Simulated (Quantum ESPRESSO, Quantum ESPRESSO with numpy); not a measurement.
# LuBi (invented, zincblende type): polar coupling, polarons and model mobilities

Aim: how strongly do carriers in LuBi (invented, zincblende type) couple to the lattice, and what mobility can be expected? The cell was relaxed beforehand at this level; its volume lies 31.7 % under that of the starting entry.

Method: DFT PBEsol, scalar-relativistic, plane waves, PseudoDojo norm-conserving pseudopotentials, in Quantum ESPRESSO 7.5.

Most raw output is cut from this account.

**1. Set-up**

Symmetry: F-43m, No. 216, cubic system. The conventional cell has a = 6.873 Å, b = 6.873 Å, c = 6.873 Å, α = 90.00°, β = 90.00°, γ = 90.00°. Nearest to Lu lie 4 Bi at 2.98 Å. Nearest to Bi lie 4 Lu at 2.98 Å. Farther neighbours are not listed.

**2. Ground state**

The self-consistent density of the unstrained cell, on which its band runs build.

Contents of scf.in:

```
 &control
    calculation='scf',
    prefix='x',
    outdir='./tmp',
    pseudo_dir='./pseudo',
    tprnfor=.true.,
    tstress=.true.,
 /
 &system
    ibrav=0,
    nat=2,
    ntyp=2,
    ecutwfc=100.0,
    occupations='fixed',
    nbnd=22,
 /
 &electrons
    conv_thr=1.0d-12,
    mixing_beta=0.7,
    electron_maxstep=100,
 /
ATOMIC_SPECIES
 Lu    174.9668  Lu.upf
 Bi    208.9804  Bi.upf
CELL_PARAMETERS angstrom
     0.000000000    3.436523609    3.436523609
     3.436523609    0.000000000    3.436523609
     3.436523609    3.436523609    0.000000000
ATOMIC_POSITIONS crystal
 Lu     0.000000000   0.000000000   0.000000000
 Bi     0.250000000   0.250000000   0.250000000
K_POINTS automatic
 8 8 8 0 0 0
```

Command:

```console
OMP_NUM_THREADS=1 mpirun -n 4 pw.x -nk 4 -in scf.in > scf.out
```

Run time: 35 s. Hardware: 4 MPI ranks of Arm Neoverse V1, shared host; peak memory 0.15 GiB; 2.3 min of CPU time.

This step gave:

```yaml
free_energy: -8936.2610 eV
energy_per_atom: -4468.1305 eV
volume_per_atom: 40.58 Å³
pressure: 0.002 GPa
gap_on_the_ground_state_mesh: 1.420 eV
```

At this level the gap is 1.42 eV on the k-mesh of the self-consistent run, which can miss the band edges.

**3. Effective masses**

The curvature is taken from levels at small steps around each extremum, in 13 directions and at two step lengths.

Contents of bands.in:

```
 &control
  verbosity = 'high'
    calculation='bands',
    prefix='x',
    outdir='./tmp',
    pseudo_dir='./pseudo',
 /
 &system
  nbnd = 28
    ibrav=0,
    nat=2,
    ntyp=2,
    ecutwfc=100.0,
    occupations='fixed',
 /
 &electrons
  diago_full_acc = .true.
  diago_thr_init = 1.0d-9
    conv_thr=1.0d-12,
    mixing_beta=0.7,
    electron_maxstep=100,
 /
ATOMIC_SPECIES
 Lu    174.9668  Lu.upf
 Bi    208.9804  Bi.upf
CELL_PARAMETERS angstrom
     0.000000000    3.436523609    3.436523609
     3.436523609    0.000000000    3.436523609
     3.436523609    3.436523609    0.000000000
ATOMIC_POSITIONS crystal
 Lu     0.000000000   0.000000000   0.000000000
 Bi     0.250000000   0.250000000   0.250000000
K_POINTS crystal
 159
   0.000000000 -0.500000000 -0.500000000 1
   0.000000000 -0.478122411 -0.478122411 1
   0.021877589 -0.500000000 -0.478122411 1
   0.021877589 -0.478122411 -0.500000000 1
   0.015469791 -0.484530209 -0.469060417 1
  -0.015469791 -0.484530209 -0.500000000 1
   0.015469791 -0.469060417 -0.484530209 1
  -0.015469791 -0.500000000 -0.484530209 1
      [... 151 more points cut here ...]
```

Command:

```console
OMP_NUM_THREADS=1 mpirun -n 4 pw.x -nk 4 -in bands.in > bands.out
```

Run time: 99 s. Hardware: 4 MPI ranks; peak memory 0.09 GiB.

Numbers from this step:

```yaml
gap: 1.420 eV
least_direct_gap_at_the_extrema: 1.420 eV
```

Principal masses from central differences at 0.008 and 0.03 1/Å; none where several bands meet, where no mass tensor could be fitted or where the gap at the point is too small for a parabola; 0.04 and 0.08 1/Å away from Γ, extrapolated to zero step, since the plane-wave count jumps with k. Band extrema:

```tsv
band	point	k1	k2	k3	valleys in the zone	degeneracy	E - E_VBM (eV)	direct gap there (eV)	m1 (m_e)	m2 (m_e)	m3 (m_e)	DOS mass of one valley (m_e)	conductivity mass (m_e)	non-parabolicity (1/eV)
conduction	X	0	-0.5	-0.5	3	1	1.42	1.42	1.06	1.08	1.08	1.07	1.07	-
conduction	Γ	0	0	0	1	1	1.808	2.186	0.172	0.172	0.172	0.172	0.172	-
valence	X	0	-0.5	-0.5	3	2	0	1.42	-	-	-	-	-	-
```

The refined gap is 1.420 eV, within a few meV of the value on the ground-state mesh. Spin–orbit coupling is left out, and with these heavy atoms it can move the edges and change the masses.

**4. Deformation potentials**

Levels of different cells share no zero. Differences between bands need none; single edges are taken against the potential at the nuclei and a deep semicore band.

This step: DFT PBEsol, scalar-relativistic, plane waves, PseudoDojo norm-conserving pseudopotentials (Quantum ESPRESSO with numpy post-processing).

Numbers from this step:

```yaml
bulk_modulus: 37 GPa
conduction_volume_potential: 3.703 eV, from the deepest semicore band
valence_volume_potential: 2.532 eV, from the deepest semicore band
c11: 38.9 GPa
c12: 36 GPa
c44: 4.8 GPa
u_of_the_x_valleys: -1.549 eV, Herring-Vogt Xi_u of that conduction valley
effective_acoustic_potentials: 3.98 eV, electrons, as the scattering model takes them: the volume part, with a shear part where a uniaxial potential or b and d were obtained; below cubic symmetry the r.m.s. over the strain directions that were run, each counted once
volume_deformation_potential_of_the_gap: 1.17 eV, dE_gap/dlnV
pressure_coefficient_of_the_gap: -31.6 meV/GPa
```

Central differences at +-0.01; hydro per unit volume strain; trig: xy = yz = xz; mean over a degenerate set; potential at the nuclei: smooth potential under a Gaussian of 0.2 Å, mean over atoms; neither reference gives absolute potentials. Deformation, by row:

```tsv
strain	band	point	kx (Å⁻¹)	ky (Å⁻¹)	kz (Å⁻¹)	dE/d(strain), from the electrostatic potential at the nuclei (eV)	the same from the deepest semicore band (eV)	lowest branch less the mean (eV)	highest branch less the mean (eV)
hydro	conduction	X	-0.914	0	0	1.958	3.703	-	-
hydro	conduction	Γ	0	0	0	-2.788	-1.043	-	-
hydro	valence	X	-0.914	0	0	0.787	2.532	0	0
zz	conduction	X	-0.914	0	0	2.477	4.219	-	-
zz	conduction	X	0	0	-0.914	0.928	2.67	-	-
zz	conduction	Γ	0	0	0	-2.784	-1.042	-	-
zz	valence	X	-0.914	0	0	-0.586	1.157	-0.588	0.588
zz	valence	X	0	0	-0.914	3.548	5.29	0	0
trig	conduction	X	-0.914	0	0	-0.016	-0.021	-	-
trig	conduction	Γ	0	0	0	-0.035	-0.04	-	-
trig	valence	X	-0.914	0	0	0.028	0.023	-7.118	7.118
```

One per cent more volume, by uniform scaling, moves the gap of 1.42 eV by +12 meV.

**5. Zone-centre phonons and dielectric response**

The response to fields and displacements at Γ gives ε∞, the Born charges and the optical modes.

This step: DFT PBEsol, scalar-relativistic, plane waves, PseudoDojo norm-conserving pseudopotentials (Quantum ESPRESSO 7.5).

Contents of ph.in:

```
phonons
 &inputph
    prefix='x',
    outdir='./tmp',
    fildyn='g.dyn',
    tr2_ph=1.0d-16,
    epsil=.true.,
 /
0.000000000 0.000000000 0.000000000
```

scf.in is that of step 2.

Command:

```console
OMP_NUM_THREADS=1 mpirun -n 4 ph.x -nk 4 -in ph.in > ph.out
```

Run time: 24 min. Hardware: 4 MPI ranks; peak memory 0.25 GiB; 1.6 h of CPU time.

This step gave:

```
Γ frequencies : -11.21, -11.21, -11.21, 121.5, 121.5, 121.5 cm⁻¹ (negative: imaginary), no sum rule, no LO-TO term
Γ symmetry    : T_2 G_15 P_4 I+R, T_2 G_15 P_4 I+R, T_2 G_15 P_4 I+R, T_2 G_15 P_4 I+R, T_2 G_15 P_4 I+R, T_2 G_15 P_4 I+R
```

ε∞:

```
8.75 0.00 0.00
0.00 8.75 0.00
0.00 0.00 8.75
```

Born charge (rows field, columns displacement), before the sum rule (e), principal values of the symmetric part by kind of site:

```tsv
atom	atoms with these values	low	middle	high	mean
Lu1	1	2.48	2.48	2.48	2.48
Bi2	1	-2.48	-2.48	-2.48	-2.48
```

In full for Bi2:

```
-2.48  0.00  0.00
 0.00 -2.48  0.00
 0.00  0.00 -2.48
```

Normalised displacements of the dynamical-matrix file; no sum rule. The modes at Γ (shares of kinetic energy by element, %) (negative means imaginary):

```tsv
mode	frequency (cm⁻¹)	symmetry	Lu %	Bi %
1	-11.2	T_2 G_15 P_4 I+R	46	54
2	-11.2	T_2 G_15 P_4 I+R	46	54
3	-11.2	T_2 G_15 P_4 I+R	46	54
4	121.5	T_2 G_15 P_4 I+R	54	46
5	121.5	T_2 G_15 P_4 I+R	54	46
6	121.5	T_2 G_15 P_4 I+R	54	46
```

Displacements in mode 6 (121.5 cm⁻¹), the largest set to 1:
```
Lu1 -0.89  0.03 -1.00
Bi2  0.75 -0.02  0.85
```

The three lowest modes stand at up to 11 cm⁻¹ in size, where pure translations would give zero.

**6. dynmat.x**

The dynamical matrix is diagonalised with the sum rule, and the modes' dipoles give the ionic part of the static constant.

Contents of dynmat.in:

```
 &input
    fildyn='g.dyn',
    asr='simple',
    fileig='dynmat.eig',
    lperm=.true.,
 /
```

Command:

```console
dynmat.x -in dynmat.in > dynmat.out
```

Run time: 0.46 s. Hardware: 1 thread; peak memory 0.25 GiB.

This step gave:

* frequencies: 0, 0, 0, 122.1, 122.1, 122.1 cm⁻¹

Unit eigenvectors of the mass-weighted matrix after the sum rule; no LO-TO term. The modes at Γ (shares of kinetic energy by element, %):

```tsv
mode	frequency (cm⁻¹)	symmetry	Lu %	Bi %
1	0.0	T_2 G_15 P_4 I+R	46	54
2	0.0	T_2 G_15 P_4 I+R	46	54
3	0.0	T_2 G_15 P_4 I+R	46	54
4	122.1	T_2 G_15 P_4 I+R	54	46
5	122.1	T_2 G_15 P_4 I+R	54	46
6	122.1	T_2 G_15 P_4 I+R	54	46
```

Each mode apart, no LO-TO term. Infrared lines, with heights relative to the strongest:

```tsv
position (cm⁻¹)	lines merged	label	IR intensity, relative
122	3	T_2 G_15 P_4 I+R	100
```

ε₀ (ions relaxed, fixed cell):

```
11.38  0.00  0.00
 0.00 11.38  0.00
 0.00  0.00 11.38
```

The highest mode in this list at Γ, 122.1 cm⁻¹, has its largest share on Lu (54 % of the kinetic energy). The strongest infrared line lies at 122 cm⁻¹ (T_2 G_15 P_4 I+R).

**7. Zone-centre modes with the field of longitudinal waves**

Contents of dynmat.in:

```
 &input
    fildyn='g.dyn',
    asr='simple',
    fileig='dynmat.eig',
    q(1)=1.0,
    q(2)=0.0,
    q(3)=0.0,
 /
```

Command:

```console
dynmat.x -in dynmat.in > dynmat.out
```

The job ended after 0.45 s (1 thread; peak memory 0.25 GiB).

Numbers from this step:

* frequencies: 0, 0, 0, 122.1, 122.1, 139.3 cm⁻¹

**8. Polaron and mobility models**

The masses and dielectric data now enter closed formulas: Feynman's polaron for polar coupling, and, with the potentials and the stiffness, relaxation times for acoustic, polar and impurity scattering.

This step: DFT PBEsol, scalar-relativistic, plane waves, PseudoDojo norm-conserving pseudopotentials (Quantum ESPRESSO with numpy post-processing).

Numbers from this step:

* Fröhlich estimate of the gap shift: -35.3 meV, zero-point, weak-coupling estimate

Parabolic valleys; elastic rates added, polar scattering with in-scattering (Rode's ladder). Electrons at 300 K, model:

```tsv
n = N_ionised (cm^-3)	mobility (cm²/Vs)	|S| (uV/K)	conductivity (S/cm)	power factor (uW/cm K²)
1.00e15	36.3	1187	0.00582	0.0082
1.00e16	36.1	989	0.0579	0.0566
1.00e17	35.1	794	0.562	0.354
1.00e18	31.5	606	5.04	1.85
1.00e19	25.4	419	40.8	7.15
1.00e20	22.2	219	356	17.1
```

Isotropic Froehlich model, one effective LO mode; binding, v, w, mass and radius near 0 K, while the mobility takes v and w at 300 K. Polarons, by row:

```tsv
carrier	Froehlich alpha	alpha hw (meV)	Feynman binding energy (meV)	v	w	model mass v²/w² (band masses)	radius (Å)	Hellwarth mobility at 300 K (cm²/Vs)
electron	0.768	13.3	13.4	3.03	2.85	1.13	41.7	44.7
hole	1.27	22	22.4	3.09	2.78	1.24	19.4	10.3
```

300 K, model. Mobility, electron, mobility against carriers:

```tsv
carriers (cm^-3)	mobility, electron, mobility (cm²/Vs)
1.0e15	36.3
1.0e16	36.1
1.0e17	35.1
1.0e18	31.5
1.0e19	25.4
1.0e20	22.2
```

Models at n = N_ionised = 1e16 cm^-3; no intervalley or optical deformation scattering. Electron mobility against temperature; values in cm²/Vs:

```tsv
temperature (K)	Hellwarth polaron	acoustic	polar optical	impurity	total
100	129	704	248	6360	159
150	77.9	383	110	10400	81.3
200	59.9	249	75.4	14800	55.8
300	44.7	136	52.7	24600	36.1
400	37.5	88	43.8	35600	27.3
500	33.1	63	38.7	47400	22.1
700	27.7	38	32.5	73400	15.9
```

Models at n = N_ionised = 1e16 cm^-3; no intervalley or optical deformation scattering. Hole mobility, Hellwarth polaron against temperature:

```tsv
temperature (K)	hole mobility, Hellwarth polaron (cm²/Vs)
100	28.8
150	17.6
200	13.6
300	10.3
400	8.73
500	7.76
700	6.55
```

Formulas: α = (e²/4πε₀ħ)(1/ε∞ − 1/ε₀)√(m/2ħω) with the density-of-states mass of one valley; Feynman's variational v and w at temperature (Ōsaka), with Hellwarth's mobility on the conductivity mass; acoustic rate ∝ D² kT g(E)/C; Brooks–Herring impurities; elastic rates added at each energy, and the polar term solved with its in-scattering on Rode's ladder of energies E ± ħω; hydrogenic level 13.6 eV · m/ε₀² on the conductivity mass. The relaxation-time rows were computed again from the same inputs, since a first pass had left out the in-scattering and read low.

The models took:

| Quantity | Value |
| --- | --- |
| masses from | DFT PBEsol, scalar-relativistic, plane waves, PseudoDojo norm-conserving pseudopotentials  |
| coupling from | DFT PBEsol, scalar-relativistic, plane waves, PseudoDojo norm-conserving pseudopotentials  |
| ε∞ | 8.748  |
| ε static | 11.38  |
| LO energy | 17.27 meV, effective (Hellwarth-Biaggio B) |
| longitudinal modulus | 41.6 GPa |
| potential reference | deepest semicore band  |
| electron DOS mass | 1.07 m_e, one valley and band |
| electron conductivity mass | 1.07 m_e |
| electron valleys or bands | 3  |
| electron deformation potential | 3.98 eV (0.5 at least) |
| hole DOS mass | 2.94 m_e, one valley and band |
| hole conductivity mass | 2.59 m_e |
| hole valleys or bands | 6  |

**9. What came out**

- electron polaron: α = 0.768, binding 13.4 meV, Hellwarth mobility (polar modes) 44.7 cm²/Vs at 300 K
- hole polaron: α = 1.27, binding 22.4 meV, Hellwarth mobility (polar modes) 10.3 cm²/Vs at 300 K
- electron mobility, model, 300 K, 1e17 cm⁻³: 35.1 cm²/Vs
- Fröhlich estimate of the gap shift: -35.3 meV, zero-point, weak-coupling estimate

**Reading.** The relaxation-time mobilities include in-scattering, computed again from the inputs after a first pass without it. The electron couples weakly to the polar modes (α under 1), and a band picture holds. The hole couples with intermediate strength, and forms a large polaron of raised mass. No relaxation-time mobility is given for the hole: the model takes no shear part into its acoustic potential for this edge. The continuum model cannot tell whether a carrier traps itself on a few atoms, as holes do in many halides and oxides. Two models stand side by side: the polaron model dresses the carrier and counts polar modes alone, while the relaxation-time model keeps the bare mass and adds acoustic and impurity scattering, so their mobilities need not agree. Hellwarth's formula also reads low where kT is well under the phonon energy, by about 3kT/2ħω. For electrons at 300 K and 1e16 cm⁻³ the polar optical scattering limits the model's mobility. These are closed-form models on parabolic, isotropic bands, good for trends. They leave out intervalley, optical deformation and piezoelectric scattering, so where polar coupling is weak the mobilities can be several times too high, for holes up to ten times. Semilocal functionals usually give gaps that are too small, and light masses that are too light along with them. Spin–orbit coupling is left out, which can shift and split bands of the heavier elements. The structure was built on a prototype and is not known to exist; its stability against other structures was not tested.

[Launcher and loader lines and one remark on files are left out of these logs.]

[Logs are printed without paths, hosts, clocks, repeated set-up lines and the standing remarks that a program may print on its own settings, such as how far it seeks lower states.]

[Hosts, paths, dates, database ids (printed as entryN), source tags and the programs' standing remarks are cut or masked in the printed files.]
